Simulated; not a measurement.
# TaSnB in the AlB2 type: lattice stability ahead of a resistivity run

Question: is the lattice of TaSnB in the AlB2 type stable, and if so, what are its coupling constant and resistivity?

Program: an electronic-structure code. Level of theory: DFT PBEsol, scalar-relativistic, plane waves, PAW; PAW set soft_1. Results are calculated unless marked as measured.

The structure was built from a prototype and need not be the compound's stable phase.

## 1. Set-up

The structure is hexagonal, space group P-6m2 (No. 187). Conventional cell: a = 3.856 Å, b = 3.856 Å, c = 4.049 Å, α = 90.00°, β = 90.00°, γ = 120.00°. Ta has 6 Sn at 3.01 Å and 6 B at 3.01 Å nearest. Nearest to B lie 3 Sn at 2.23 Å and 6 Ta at 3.01 Å. Nearest to Sn lie 3 B at 2.23 Å and 6 Ta at 3.01 Å. Farther neighbours are not listed.

## 2. Rough relaxation

Large forces or a large pressure at the start call for a first relaxation with loose thresholds.

The input, input.yaml:

```yaml
crystal:
  lattice:
    - [3.85593, 0.0, 0.0]
    - [-1.92796, 3.33933, 0.0]
    - [0.0, 0.0, 4.04873]
  atoms:
    - { symbol: Ta, position: [0.0, 0.0, 0.0] }
    - { symbol: B, position: [0.33333333, 0.66666667, 0.5] }
    - { symbol: Sn, position: [0.66666667, 0.33333333, 0.5] }
kpoints:
  mp_grid: { grid: [6, 6, 6] }
hamiltonian:
  xc: pbesol
  pseudopotentials: { kind: paw, paw: { folder: soft_1 }, xc_functional: pbe }
scf:
  occupations: { method: gaussian, width: 0.1 }
output:
  forces: true
  stress: true
  eigenvalues: true
relax:
  adjacent_minimum: "off"
  f_tol: 0.05
  max_steps: 80
  cell: { stress_tol: 0.5 }
```

The run is started by

```sh
$ dft run input.yaml --threads 4 --pin off --max-ram 12288MiB --backend cpu --events-out ev --progress --plain --runs-dir out
```

Numbers of over 12 decimals in the logs are rounded to 6 here.

The program printed:

```text
The last accepted step is kept in <dir> (removed where the run ends without a failure and the disk answers)
Engine: dft, aarch64-unknown-linux-gnu
Pseudopotentials: kind: paw
Pseudopotential: Ta, paw, valence charge 13, recommended cutoff 420 eV (normal), soft_1/Ta.paw
Pseudopotential: B, paw, valence charge 3, recommended cutoff 420 eV (normal), soft_1/B.paw
Pseudopotential: Sn, paw, valence charge 14, recommended cutoff 420 eV (normal), soft_1/Sn.paw
Functional definition: PBEsol
  exchange = pbesol_x
  correlation = pbesol_c
Crystal: 3 atoms, lattice volume = 52.132 Å³
Basis set: ecut = 420 eV, 1033 PW (Γ), exchange–correlation on 54×54×60 points (8 copies of the dense FFT grid, shifted against one another)
Bands: 19, of which v1, the nominal top of the filled ones, is band 15 counted from 1 (14 counted from 0)
Symmetry: 12 space group operations
Space group: P-6m2 (ITA 187), of the structure as read, at distance tolerance 3.7e-5 Å
k-points: 28 of 216 (time reversal used)
Non-local potential: Ta, projectors of the file, l = 0: 3, l = 1: 2, l = 2: 2, l = 3: 1
Non-local potential: B, projectors of the file, l = 0: 2, l = 1: 2, l = 2: 1
Non-local potential: Sn, projectors of the file, l = 0: 2, l = 1: 2, l = 2: 2, l = 3: 1
PAW form: soft (Blöchl's): semilocal exchange-correlation on the pseudo side does not see the compensation charge
PAW frozen core: Ta, regenerated for the run's functional, and the local potential with it (the file was generated under x = pbe(κ = 0.804, μ = 0.219515), c = pbe(β = 0.066725))
PAW frozen core: B, regenerated for the run's functional, and the local potential with it (the file was generated under x = pbe(κ = 0.804, μ = 0.219515), c = pbe(β = 0.066725))
PAW frozen core: Sn, regenerated for the run's functional, and the local potential with it (the file was generated under x = pbe(κ = 0.804, μ = 0.219515), c = pbe(β = 0.066725))
PAW one-centre angular grid: Ta, 590 points (default); XC on 64 Gauss nodes
PAW one-centre angular grid: B, 110 points (default); XC on 64 Gauss nodes
PAW one-centre angular grid: Sn, 590 points (default); XC on 64 Gauss nodes
Initial density: superposition of atomic densities (chi_scale 0.1, normalization cell, long waves kept (reshape's long-wave potential 0.00 eV rms))
Initial wavefunctions: pseudopotential atomic-orbital guess
Functional: x = pbesol(κ = 0.804, μ = 0.123457), c = pbesol(β = 0.046)
SCF iter   1: F=—  HF=-15906.630738 eV  |F-HF|=—  |Δ(HF+E_count)|=         —  Δρ=4.08e-2  dr2=1.50e0  ethr=3.10e-3  ⟨swp⟩=6.0  Hψ=2722  notcnv=0
preconditioner: auto → Kerker (q_TF=auto, 2.488 Å⁻¹)  [metal: Δε(μ)=0.070 eV  Ē_g=13.110 eV  σ=0.100 eV  W_gap=0.35  n_scr=20 (ndim 8)  ℏωp=24.1 eV  f_vac=0.000  D(μ)=3.06/eV (n_scr^D=22)]
SCF iter   2: F=—  HF=-15906.270433 eV  |F-HF|=—  |Δ(HF+E_count)|=   3.60e-1  Δρ=2.03e-2  dr2=2.92e-1  ethr=3.10e-3  ⟨swp⟩=3.0  Hψ=1134  notcnv=0
SCF iter   3: F=—  HF=-15906.187947 eV  |F-HF|=—  |Δ(HF+E_count)|=   8.25e-2  Δρ=6.58e-3  dr2=2.61e-2  ethr=9.72e-4  ⟨swp⟩=2.0  Hψ=809  notcnv=0
SCF iter   4: F=—  HF=-15906.178579 eV  |F-HF|=—  |Δ(HF+E_count)|=   9.37e-3  Δρ=1.03e-3  dr2=9.03e-4  ethr=8.70e-5  ⟨swp⟩=2.3  Hψ=782  notcnv=0
SCF iter   5: F=—  HF=-15906.178370 eV  |F-HF|=—  |Δ(HF+E_count)|=   2.09e-4  Δρ=2.93e-4  dr2=5.55e-5  ethr=3.01e-6  ⟨swp⟩=2.0  Hψ=837  notcnv=0
SCF iter   6: F=—  HF=-15906.178343 eV  |F-HF|=—  |Δ(HF+E_count)|=   2.67e-5  Δρ=8.58e-5  dr2=5.77e-6  ethr=1.85e-7  ⟨swp⟩=2.0  Hψ=845  notcnv=0
SCF iter   7: F=—  HF=-15906.178342 eV  |F-HF|=—  |Δ(HF+E_count)|=   1.41e-6  Δρ=1.63e-5  dr2=1.72e-7  ethr=1.92e-8  ⟨swp⟩=2.0  Hψ=675  notcnv=0
SCF iter   8: F=-15906.178342 eV  HF=-15906.178342 eV  |F-HF|=1.41e-9  |Δ(HF+E_count)|=   3.19e-8  Δρ=3.43e-6  dr2=6.07e-9  ethr=3.33e-10  ⟨swp⟩=5.8  Hψ=2064  notcnv=0
SCF 1 converged in 8 iterations: F = -15906.178342 eV  dr2 = 6.07e-9
  greatest PAW one-centre occupation: 0.999 electrons in one spin orbital (limit 2), on the Ta atom at site 0 (counted from 0), in its partial waves of l = 0
relax step   1: F+E_penalty+E_count = -15906.17834150 eV  Δ(F+E_penalty+E_count) = +0.000e0 eV  max|allowed force component| = 3.238e-17 eV/Å  Δτ_max = 0.0000 Å  P = -11.378 GPa  Ω = 52.132 Å³  (8 SCF iters, dr2 threshold 1.00e-7 eV, accepted)
Crystal: 3 atoms, lattice volume = 48.023 Å³
Basis set: ecut = 420 eV, 913 PW (Γ), exchange–correlation on 54×54×60 points (8 copies of the dense FFT grid, shifted against one another)
Initial density: handed on by an earlier stage of this run
Initial wavefunctions: those handed on with the density
iter 1 solved again at ethr=6.14e-5 eV; its pass at ethr=3.10e-3 eV (dr2=1.84e-2 eV) is discarded
SCF iter   1: F=—  HF=-15906.439595 eV  |F-HF|=—  |Δ(HF+E_count)|=         —  Δρ=4.91e-3  dr2=1.95e-2  ethr=6.14e-5  ⟨swp⟩=1.1  Hψ=3218  notcnv=0
preconditioner: auto → Kerker (q_TF=auto, 2.523 Å⁻¹)  [metal: Δε(μ)=0.011 eV  Ē_g=14.159 eV  σ=0.100 eV  W_gap=0.06  n_scr=20 (ndim 8)  ℏωp=25.1 eV  f_vac=0.000  D(μ)=2.81/eV (n_scr^D=20)]
SCF iter   2: F=—  HF=-15906.434895 eV  |F-HF|=—  |Δ(HF+E_count)|=   4.70e-3  Δρ=2.73e-3  dr2=6.16e-3  ethr=6.14e-5  ⟨swp⟩=2.2  Hψ=685  notcnv=0
SCF iter   3: F=—  HF=-15906.432702 eV  |F-HF|=—  |Δ(HF+E_count)|=   2.19e-3  Δρ=4.89e-4  dr2=1.73e-4  ethr=2.05e-5  ⟨swp⟩=2.0  Hψ=703  notcnv=0
SCF iter   4: F=—  HF=-15906.432643 eV  |F-HF|=—  |Δ(HF+E_count)|=   5.85e-5  Δρ=1.63e-4  dr2=1.55e-5  ethr=5.76e-7  ⟨swp⟩=2.0  Hψ=832  notcnv=0
SCF iter   5: F=—  HF=-15906.432638 eV  |F-HF|=—  |Δ(HF+E_count)|=   4.93e-6  Δρ=4.07e-5  dr2=1.27e-6  ethr=5.16e-8  ⟨swp⟩=2.1  Hψ=713  notcnv=0
SCF iter   6: F=-15906.432638 eV  HF=-15906.432638 eV  |F-HF|=8.07e-8  |Δ(HF+E_count)|=   2.67e-7  Δρ=1.26e-5  dr2=1.30e-7  ethr=1.00e-9  ⟨swp⟩=6.3  Hψ=2295  notcnv=0
SCF 2 converged in 6 iterations: F = -15906.432638 eV  dr2 = 1.30e-7
relax step   2: F+E_penalty+E_count = -15906.43263809 eV  Δ(F+E_penalty+E_count) = -2.543e-1 eV  max|allowed force component| = 8.866e-17 eV/Å  Δτ_max = 0.0000 Å  P = -2.806 GPa  Ω = 48.023 Å³  energy of the carried Pulay correction = +9.015e-4 eV  (6 SCF iters, dr2 threshold 3.00e-7 eV, accepted)
Crystal: 3 atoms, lattice volume = 45.977 Å³
Basis set: ecut = 420 eV, 901 PW (Γ), exchange–correlation on 54×54×60 points (8 copies of the dense FFT grid, shifted against one another)
iter 1 solved again at ethr=6.17e-5 eV; its pass at ethr=3.10e-3 eV (dr2=1.85e-2 eV) is discarded
SCF iter   1: F=—  HF=-15906.549319 eV  |F-HF|=—  |Δ(HF+E_count)|=         —  Δρ=4.57e-3  dr2=1.90e-2  ethr=6.17e-5  ⟨swp⟩=1.2  Hψ=3321  notcnv=0
preconditioner: auto → none  [metal: Δε(μ)=0.016 eV  Ē_g=14.473 eV  σ=0.100 eV  W_gap=0.09  n_scr=8 (ndim 8)  ℏωp=25.7 eV  f_vac=0.000  D(μ)=3.44/eV (n_scr^D=28)]
SCF iter   2: F=—  HF=-15906.544306 eV  |F-HF|=—  |Δ(HF+E_count)|=   5.01e-3  Δρ=1.63e-3  dr2=1.48e-3  ethr=6.17e-5  ⟨swp⟩=2.0  Hψ=684  notcnv=0
SCF iter   3: F=—  HF=-15906.543987 eV  |F-HF|=—  |Δ(HF+E_count)|=   3.19e-4  Δρ=3.91e-4  dr2=6.04e-5  ethr=4.94e-6  ⟨swp⟩=2.1  Hψ=626  notcnv=0
SCF iter   4: F=—  HF=-15906.543976 eV  |F-HF|=—  |Δ(HF+E_count)|=   1.18e-5  Δρ=1.21e-4  dr2=2.89e-6  ethr=2.01e-7  ⟨swp⟩=2.0  Hψ=705  notcnv=0
iter 5 did not close the SCF: its close was put off for the readings that it lacked (scf_convergence_deferred on its scf_iter line)
SCF iter   5: F=-15906.543977 eV  HF=-15906.543977 eV  |F-HF|=3.67e-8  |Δ(HF+E_count)|=   8.91e-7  Δρ=2.22e-5  dr2=1.26e-7  ethr=9.65e-9  ⟨swp⟩=2.4  Hψ=932  notcnv=0
SCF iter   6: F=-15906.543977 eV  HF=-15906.543977 eV  |F-HF|=4.45e-9  |Δ(HF+E_count)|=   1.33e-8  Δρ=4.35e-6  dr2=6.56e-9  ethr=4.19e-10  ⟨swp⟩=3.0  Hψ=2008  notcnv=0
SCF 3 converged in 6 iterations: F = -15906.543977 eV  dr2 = 6.56e-9
relax step   3: F+E_penalty+E_count = -15906.54397661 eV  Δ(F+E_penalty+E_count) = -1.113e-1 eV  max|allowed force component| = 4.857e-17 eV/Å  Δτ_max = 0.0000 Å  P = +2.387 GPa  Ω = 45.977 Å³  energy of the carried Pulay correction = +1.377e-3 eV  (6 SCF iters, dr2 threshold 3.00e-7 eV, accepted)
[...]
relax step   4: F+E_penalty+E_count = -15906.64622303 eV  Δ(F+E_penalty+E_count) = -1.022e-1 eV  max|allowed force component| = 2.621e-17 eV/Å  Δτ_max = 0.0000 Å  P = +3.382 GPa  Ω = 45.370 Å³  energy of the carried Pulay correction = +1.519e-3 eV  (6 SCF iters, dr2 threshold 3.00e-7 eV, accepted)
[...]
relax step   5: F+E_penalty+E_count = -15906.67846023 eV  Δ(F+E_penalty+E_count) = -3.224e-2 eV  max|allowed force component| = 9.406e-17 eV/Å  Δτ_max = 0.0000 Å  P = +1.368 GPa  Ω = 45.652 Å³  energy of the carried Pulay correction = +1.447e-3 eV  (6 SCF iters, dr2 threshold 3.00e-7 eV, accepted)
[...]
relax step   6: F+E_penalty+E_count = -15906.68239018 eV  Δ(F+E_penalty+E_count) = -3.930e-3 eV  max|allowed force component| = 9.869e-17 eV/Å  Δτ_max = 0.0000 Å  P = -0.052 GPa  Ω = 45.883 Å³  energy of the carried Pulay correction = +1.390e-3 eV  (6 SCF iters, dr2 threshold 3.00e-7 eV, accepted)
Basis set: ecut = 420 eV, 899 PW (Γ), exchange–correlation on 60×60×48 points (8 copies of the dense FFT grid, shifted against one another)
Initial wavefunctions: pseudopotential atomic-orbital guess (no wavefunctions were taken with the density)
iter 1 solved again at ethr=1.45e-8 eV; its pass at ethr=3.10e-3 eV (dr2=4.34e-6 eV) is discarded
SCF iter   1: F=—  HF=-15906.682625 eV  |F-HF|=—  |Δ(HF+E_count)|=         —  Δρ=2.53e-4  dr2=1.29e-6  ethr=1.45e-8  ⟨swp⟩=3.1  Hψ=4353  notcnv=0
preconditioner: auto → none  [metal: Δε(μ)=0.021 eV  Ē_g=14.459 eV  σ=0.100 eV  W_gap=0.12  n_scr=8 (ndim 8)  ℏωp=25.7 eV  f_vac=0.000  D(μ)=3.54/eV (n_scr^D=44)]
SCF iter   2: F=—  HF=-15906.682629 eV  |F-HF|=—  |Δ(HF+E_count)|=   4.52e-6  Δρ=1.26e-4  dr2=3.15e-7  ethr=4.31e-9  ⟨swp⟩=1.0  Hψ=532  notcnv=0
SCF iter   3: F=—  HF=-15906.682631 eV  |F-HF|=—  |Δ(HF+E_count)|=   1.62e-6  Δρ=3.16e-6  dr2=3.53e-9  ethr=1.05e-9  ⟨swp⟩=2.3  Hψ=903  notcnv=0
iter 4 did not close the SCF: its close was put off for the readings that it lacked (scf_convergence_deferred on its scf_iter line)
SCF iter   4: F=-15906.682631 eV  HF=-15906.682631 eV  |F-HF|=8.19e-11  |Δ(HF+E_count)|=  5.09e-10  Δρ=6.58e-7  dr2=1.26e-10  ethr=1.18e-11  ⟨swp⟩=2.0  Hψ=851  notcnv=0
iter 5 did not close the SCF: its close was put off for the readings that it lacked (scf_convergence_deferred on its scf_iter line)
SCF iter   5: F=-15906.682631 eV  HF=-15906.682631 eV  |F-HF|=3.64e-12  |Δ(HF+E_count)|=  1.82e-11  Δρ=1.72e-7  dr2=4.76e-12  ethr=1.00e-12  ⟨swp⟩=2.8  Hψ=878  notcnv=0
SCF iter   6: F=-15906.682631 eV  HF=-15906.682631 eV  |F-HF|=1.82e-12  |Δ(HF+E_count)|=  3.64e-12  Δρ=2.39e-8  dr2=1.31e-13  ethr=1.00e-12  ⟨swp⟩=1.0  Hψ=1176  notcnv=0
SCF 7 converged in 6 iterations: F = -15906.682631 eV  dr2 = 1.31e-13
relax step   7: F+E_penalty+E_count = -15906.68263070 eV  Δ(F+E_penalty+E_count) = -2.405e-4 eV  max|allowed force component| = 7.556e-17 eV/Å  Δτ_max = 0.0000 Å  P = -0.044 GPa  Ω = 45.883 Å³  stress off target by 1.49e-1 GPa  SCF on the basis re-selected at this cell (its energy is not comparable with the rows above)  (6 SCF iters)
basis re-selected at this cell: Δ(F+E_penalty+E_count) = -2.405e-4 eV, ΔP = +0.008 GPa vs the last step (what re-selecting the basis moved, of the pressure what is left beyond the Pulay correction that the steps carried, after the strain that the cell walked since its last selection, with what the two solves' SCF thresholds leave and, on support functions, any second-order correction that the steps lacked; it is no measure of the basis error at this ecutwfc). The dense FFT grid was sized anew with the basis: this SCF ran on 30×30×24 points, the steps before it on 27×27×30, so part of this shift can come from that change (see relax.cell in the input reference). [rest of the remark cut]
SCF converged after 6 iterations
Free energy (F): -15906.682631 eV
Harris-Foulkes:  -15906.682631 eV  (|F-HF|=1.82e-12)
Internal energy: -15906.664930 eV  (E = F + TS)
E sigma→0 (E₀):  -15906.673780 eV
Entropy (-TS):   -0.017701 eV (-5.900 meV/atom)
Fermi energy:    16.513404 eV
--- Per-component energies (eV) ---
  E_band       = -131.945551
  E_kinetic    = 611.451832
  E_local      = -1493.556786  (includes V_loc(G=0)·N_el)
  E_nonlocal   = 147.443438
  E_hartree    = 694.207906
  E_xc         = -475.961403
  E_vxc        = -352.471698  (∫ρ·V_xc dr)
  E_paw        = -12553.719458  (= ΣΔE_a)
  E_vpaw       = -433.228554  (= ΣTr[D̂ρ^β])
  E_aug_tail   = 0.000412  (compensation charges beyond the density's cutoff)
  E_ewald      = -2837.044134
  E_core_change = 0.513263  (= ΣΔE_core)
  E_smearing   = -0.017701  (= −TS)
  E_closure    = -0.000000  (closes the sum)
  Σ components = -15906.682631   (vs F -15906.682631, Δ=0.00e0)
--- Forces (eV/Å), atoms counted from 1 ---
  atom   1  Ta     0.00000000     0.00000000     0.00000000
  atom   2  B      0.00000000     0.00000000     0.00000000
  atom   3  Sn    -0.00000000    -0.00000000     0.00000000
  max |Σ_I F_I| component: 5.09e-17 eV/Å
--- Stress (GPa, compression-positive) ---
       -0.140910       0.000000       0.000000
        0.000000      -0.140910       0.000000
        0.000000       0.000000       0.149466
  P = ⅓ Tr σ = -0.0441 GPa (-0.441 kbar)
--- Band table (eV; the first three rows and the last of 28) ---
  k-point 0: bands = [... 11 lower, 11.9568, 13.7128, 14.8191, 16.6042, 17.6425, 17.6425, 17.6451, 17.6451]
  k-point 1: bands = [... 11 lower, 12.3517, 13.0837, 15.0774, 15.6809, 15.6809, 16.1279, 19.1142, 19.1142]
  k-point 2: bands = [... 11 lower, 13.4823, 13.4823, 14.3685, 14.3685, 16.1019, 17.4532, 17.4532, 17.7533]
  k-point 27: bands = [... 11 lower, 11.7197, 11.7270, 12.7163, 16.1758, 17.6015, 18.5130, 18.6645, 18.9643]
--- Relaxed structure (6 steps of the walk, 6 accepted, 1 SCFs on fresh bases) ---
  F+E_penalty+E_count = -15906.68263070 eV   max|allowed force component| = 7.556e-17 eV/Å   (the final SCF, on the basis selected at the relaxed cell)
  cell:  # Å, volume = 45.8829 Å³
    - [4.060477, -3.039887690101261e-6, 0.0]
    - [-2.030236, 3.516478, 0.0]
    - [0.0, 0.0, 3.213408]
  atoms:
    - { symbol: Ta, position: [0, 0, 0.0] }
    - { symbol: B, position: [0.333333, 0.666667, 0.5] }
    - { symbol: Sn, position: [0.666667, 0.333333, 0.5] }
```

It took 6.6 s on 4 threads of Arm Neoverse V1, shared host; peak memory 0.37 GiB; 24 s of CPU time.

Step by step:

```tsv
step	energy less that of the first step (eV)	largest force component (eV/Å)	pressure (GPa)	volume (Å³)
1	0.0000	0.0000	-11.38	52.13
2	-0.2543	0.0000	-2.81	48.02
3	-0.3656	0.0000	2.39	45.98
4	-0.4679	0.0000	3.38	45.37
5	-0.5001	0.0000	1.37	45.65
6	-0.5040	0.0000	-0.05	45.88
7*	-0.5043	0.0000	-0.04	45.88
```

Relaxation steps marked * repeat the geometry before them on a plane-wave basis chosen anew for their cell, so energy and pressure can jump there.

Forces are held to the 12 operations that the run works with; a distortion that breaks them can't arise in this run.

```tsv
cell as run	before	after	change
a (Å)	3.856	4.060	+5.3 %
b (Å)	3.856	4.060	+5.3 %
c (Å)	4.049	3.213	-20.6 %
volume (Å³/atom)	17.38	15.29	-12.0 %
```

Final coordinates:

```xyz
3
Lattice="4.0605 0.0000 0.0000 -2.0302 3.5165 0.0000 0.0000 0.0000 3.2134" Properties=species:S:1:pos:R:3 pbc="T T T"
Ta    0.0000    0.0000    0.0000
B     0.0000    2.3443    1.6067
Sn    2.0302    1.1722    1.6067
```

Numbers from this step:

| Item | Value |
| --- | --- |
| pressure | -0.04412 GPa |
| volume per atom | 15.29 Å³/atom |
| metallic on mesh | yes |
| gap on the k-mesh | 0 eV |

The largest force is now zero by symmetry and the largest stress component 0.15 GPa.

## 3. Relaxation

The structure is brought to rest under this functional.

input.yaml, the sections that differ from step 2:

```yaml
crystal:
  lattice:
    - [4.0604772918, -3.0399e-06, 0.0]
    - [-2.0302360133, 3.5164780061, 0.0]
    - [0.0, 0.0, 3.2134082654]
  atoms:
    - { symbol: Ta, position: [0.0, 0.0, 0.0] }
    - { symbol: B, position: [0.3333333333, 0.6666666667, 0.5] }
    - { symbol: Sn, position: [0.6666666667, 0.3333333333, 0.5] }
kpoints:
  mp_grid: { grid: [9, 9, 10] }
relax:
  adjacent_minimum: "off"
  f_tol: 0.005
  max_steps: 80
  cell: { stress_tol: 0.05 }
# hamiltonian, scf, output: as in step 2
```

The program printed:

```text
[the first part of the log is left out]
  E_paw        = -12553.666998  (= ΣΔE_a)
  E_vpaw       = -433.141764  (= ΣTr[D̂ρ^β])
  E_aug_tail   = 0.000415  (compensation charges beyond the density's cutoff)
  E_ewald      = -2832.564417
  E_core_change = 0.513263  (= ΣΔE_core)
  E_smearing   = -0.014036  (= −TS)
  E_closure    = 0.000000  (closes the sum)
  Σ components = -15906.680390   (vs F -15906.680390, Δ=0.00e0)
[...]
--- Stress (GPa, compression-positive) ---
       -0.027547      -0.000000      -0.000000
        0.000000      -0.027547      -0.000000
       -0.000000      -0.000000       0.038354
  P = ⅓ Tr σ = -0.0056 GPa (-0.056 kbar)
--- Band table (eV; the first three rows and the last of 72) ---
[...]
--- Relaxed structure (7 steps of the walk, 6 accepted, 1 SCFs on fresh bases) ---
[...]
cell:  # Å, volume = 46.1684 Å³
    - [4.014702, -3.0056123656077744e-6, 0.0]
    - [-2.007348, 3.476835, 0.0]
    - [0.0, 0.0, 3.307561]
  atoms:
    - { symbol: Ta, position: [0, 0, 0.0] }
    - { symbol: B, position: [0.333333, 0.666667, 0.5] }
    - { symbol: Sn, position: [0.666667, 0.333333, 0.5] }
```

Run time: 14 s. Hardware: 4 threads; peak memory 0.43 GiB.

Relaxation path:

```tsv
step	energy less that of the first step (eV)	largest force component (eV/Å)	pressure (GPa)	volume (Å³)
1	0.0000	0.0000	0.32	45.88
2	-0.0009	0.0000	-0.90	46.32
3	-0.0042	0.0000	-0.90	46.39
4	0.0099	0.0000	0.23	46.32
5	-0.0052	0.0000	0.05	46.21
6	-0.0058	0.0000	0.03	46.17
7	-0.0058	0.0000	-0.01	46.17
8	-0.0060	0.0000	-0.01	46.17
```

The log counts 1 steps on a newly chosen plane-wave basis, not all of them marked here; energy and pressure can jump at such steps. Relaxation step 4 was tried and not accepted.

```tsv
conventional cell, symmetrised	before	after	change
a (Å)	4.060	4.015	-1.1 %
b (Å)	4.060	4.015	-1.1 %
c (Å)	3.213	3.308	+2.9 %
volume (Å³/atom)	15.29	15.39	+0.6 %
```

Final coordinates:

```xyz
3
Lattice="4.0147 0.0000 0.0000 -2.0073 3.4768 0.0000 0.0000 0.0000 3.3076" Properties=species:S:1:pos:R:3 pbc="T T T"
Ta    0.0000    0.0000    0.0000
B     0.0000    2.3179    1.6538
Sn    2.0074    1.1589    1.6538
```

This step gave:

```yaml
pressure: -0.005580 GPa
volume_per_atom: 15.39 Å³/atom
```

The largest force is now zero by symmetry and the largest stress component 0.038 GPa.

(Continued in part 2 of 3.)

[Logs are printed without paths, hosts, clocks, repeated set-up lines and the standing remarks that a program may print on its own settings, such as how far it seeks lower states.]

[Hosts, paths, dates, database ids (printed as entryN), source tags and the programs' standing remarks are cut or masked in the printed files.]
